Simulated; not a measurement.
# 1T-TiO2 under Ti2NOS MXene, AB: dipole of the cell against applied field, fitted and tested on a withheld row

System: 1T-TiO2 under Ti2NOS MXene, AB, 3 O, 3 Ti, 1 S and 1 N in the cell. Cell as run: a = 3.030, b = 3.030, c = 27.750 Å, angles 90.0, 90.0, 120.0°, 8 atoms. From the study “Stack of 1T-TiO2 under Ti2NOS MXene, shifted by a third of the diagonal in a perpendicular field”.

Method: plane-wave DFT, r2SCAN-D4, built-in PAW; response to a field along the normal, atoms held. The program's warnings: xc potential rough in thin density. There is no gap over 0.03 eV, with or without the field. The first relaxation ran with spin and lost its moment, and the later runs have none; other magnetic states were not tried.

Results; the value marked ? is withheld:

```
applied field (V/Å)  dipole of the cell (e·Å)
              -0.05                   -0.0189
                  0                    0.0033
               0.05                    0.0259
                0.1                    0.0487
                0.2                         ?
                0.3                    0.1413
```

Q: Choose a law, fit it, and give the withheld dipole of the cell (applied field = 0.2 V/Å).

**Law.** In a weak field the induced dipole is proportional to the field, so the points should lie on a straight line whose intercept is the permanent dipole. In symbols, p = c0 + c1 F, with dipole of the cell in e·Å.

**Fit.** Least squares on 5 rows: the means are 0.08 for F and 0.04006 for the value; the sums about the means are Sxx = 0.073 and Sxy = 0.033476. So c1 = Sxy/Sxx = 0.458575 and c0 = 0.04006 − c1 × 0.08 = 0.003374.

```
applied field (V/Å)  computed       fit  computed − fit
              -0.05   -0.0189  -0.01955         0.00065
                  0    0.0033   0.00337        -0.00007
               0.05    0.0259   0.02630        -0.00040
                0.1    0.0487   0.04923        -0.00053
                0.3    0.1413   0.14095         0.00035
```

The slope, 0.459 e Å²/V, is the response of the cell; times 14.40 eV Å it is a polarisability volume α of 6.6 Å³. Over the cell's area of 7.951 Å², 4πα/A = 10.4 Å, which in a slab model is d (1 − 1/ε).

**Prediction.** At applied field = 0.2 V/Å the law predicts 0.09509 e·Å. The computed value is 0.0948 e·Å, 0.00029 below the prediction (0.3 % of it). The row lies between fitted rows, so this is an interpolation. The miss is smaller than the rms residual of the fit, 0.00045.

Wall times in the study that this comes from, which may hold more runs than are used here (r2SCAN-D4, Ti3SNO3, 8 atoms, k-mesh 18×18×1, cutoff 500 eV), all on 4 threads of Arm Neoverse V1, shared host:

| run | runs | wall time |
| --- | --- | --- |
| SCF, bands and DOS | 2 | 55 to 62 s each |
| SCF and bands | 4 | 38 to 45 s each |

[Logs are printed without paths, hosts, clocks, repeated set-up lines and the standing remarks that a program may print on its own settings, such as how far it seeks lower states.]

[Hosts, paths, dates, database ids (printed as entryN), source tags and the programs' standing remarks are cut or masked in the printed files.]

[Maps of the electrostatic potential energy from the program leave out the sawtooth potential of an applied field or a dipole correction, so their vacuum need not be flat; planar profiles and work functions include it.]
